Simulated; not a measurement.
# TaN, the end x = 1 of the rock-salt TiN-TaN line (64 atoms), relaxed: mesh and functional compared

Which bonds does the relaxation leave, and how do forces and pressure change with k-mesh and functional?

Calculated with an electronic-structure code: Kohn-Sham DFT, PBE, PAW (set soft_2), plane waves; cutoff 420 eV, k-mesh 2×2×2, fermi-dirac smearing of 0.1 eV.

**The cell**

The cell holds 64 atoms: 32 Ta and 32 N. Its edges and angles: a = 8.840 Å, b = 8.840 Å, c = 8.840 Å, α = 90.0°, β = 90.0°, γ = 90.0°. It derives from TaN. Rock-salt TiN-TaN: 64 atoms, 32 of 32 Ti sites given to Ta at random, cell and internal coordinates interpolated linearly between the end members (Vegard's rule); not relaxed, displaced by a Gaussian of 0.02 Å. Lattice constants are starting values near those of PBE.

Cell and atoms were relaxed with PBE. The walk converged after 18 steps by the program's count, with a largest force component of 0.00682 eV/Å; it began at an r.m.s. force component of 0.25 eV/Å. The edges went from 8.840, 8.840, 8.840 to 9.342, 8.635, 8.635 Å, and the volume from 10.794 to 10.883 Å³ an atom (+0.8 %).

The input of the reference single point:

```yaml
crystal:
  lattice:
    - [9.34206, -0.00053, 0.00032]
    - [-0.00053, 8.63468, 0.0001]
    - [0.00032, 0.0001, 8.63466]
  atoms:
    - { symbol: Ta, position: [0.0143, 0.00034, 8.0e-05] }
    - { symbol: "N", position: [0.27273, 0.00028, 0.00011] }
    - { symbol: Ta, position: [0.0143, 0.25034, 0.25008] }
    - { symbol: "N", position: [0.27276, 0.25027, 0.25011] }
    [... 58 atom lines left out ...]
    - { symbol: Ta, position: [0.73607, 0.75028, 0.50011] }
    - { symbol: "N", position: [0.47761, 0.75032, 0.50008] }
kpoints:
  mp_grid: { grid: [2, 2, 2] }
hamiltonian:
  xc: pbe
scf:
  occupations: { method: fermi_dirac, width: 0.1 }
output:
  forces: true
  stress: true
  populations: true
  dos:
    method: { smearing: { sigma: 0.08 } }
    de: 0.05
    projected: { site_lists: { "N": ["N"], Ta: [Ta] } }
  eigenvalues: true
  write_density: true
  write_potential: true
  volumetric_format: npy
```

**Bonds after relaxation**

Bonds by pair of elements; cutoffs follow the first minimum of g(r), held within bounds set by covalent radii, and pairs that aren't listed don't count as bonded:

```
pair A-B  cutoff (Å)  bonds  mean length (Å)  spread (Å)  shortest (Å)  B about A  A about B
    N-Ta        2.83    192             2.24       0.084          2.19          6          6
```

How many atoms have how many bonded neighbours:

```
element  mean   6
      N     6  32
     Ta     6  32
```

**Levels of theory**

Single points at the relaxed geometry:

```
functional  k-mesh  pressure (GPa)  r.m.s. force component (eV/Å)  SCF cycles     time
       PBE   2×2×2           -0.01                          0.003           7     93 s
       PBE   3×3×3           -0.23                          0.164           7  4.4 min
    r2SCAN   2×2×2           -4.95                          0.103          10  2.8 min
    PBEsol   2×2×2           -9.35                          0.042           7     87 s
```

Cutoffs: 420 eV for PBE and PBEsol; 500 eV for r2SCAN. Times come from shared hosts and are rough.

**Findings**

The relaxation changed a cell angle by 0.0°, the edge ratios by 8.0 % and moved atoms by 0.17 Å r.m.s., so the cell may have left the structure that it is named for. Every run has partly filled levels at the Fermi energy, as in a metal. Against the reference the pressure changes with r2SCAN by -4.9 GPa and PBEsol by -9.3 GPa; a negative change means a smaller volume than PBE would take. The denser mesh moves the energy by -1.1 meV/atom and the pressure by -0.22 GPa. On it the r.m.s. force component is 0.164 eV/Å against 0.003, so the geometry is at rest on the reference mesh alone.

Limits: All single points share the geometry relaxed with PBE. Spin–orbit coupling is left out, which matters for the levels of the heavy elements. In some runs the program notes that the atoms just miss a symmetry operation.

Wall times in the study that this comes from, which may hold more runs than are used here (TaN, 64 atoms), all on 4 threads of Arm Neoverse V1, shared host:

| run | level | k-mesh | cutoff | wall time |
| --- | --- | --- | --- | --- |
| SCF | PBE | 2×2×2 | 420 eV | 40 s |
| cell relaxation | PBE | 2×2×2 | 420 eV | 16 min |
| SCF and DOS | PBE | 2×2×2 | 420 eV | 93 s |
| SCF and DOS | PBE | 3×3×3 | 420 eV | 4.4 min |
| SCF and DOS | r2SCAN | 2×2×2 | 500 eV | 2.8 min |
| SCF and DOS | PBEsol | 2×2×2 | 420 eV | 87 s |

[Logs are printed without paths, hosts, clocks, repeated set-up lines and the standing remarks that a program may print on its own settings, such as how far it seeks lower states.]

[Hosts, paths, dates, database ids (printed as entryN), source tags and the programs' standing remarks are cut or masked in the printed files.]
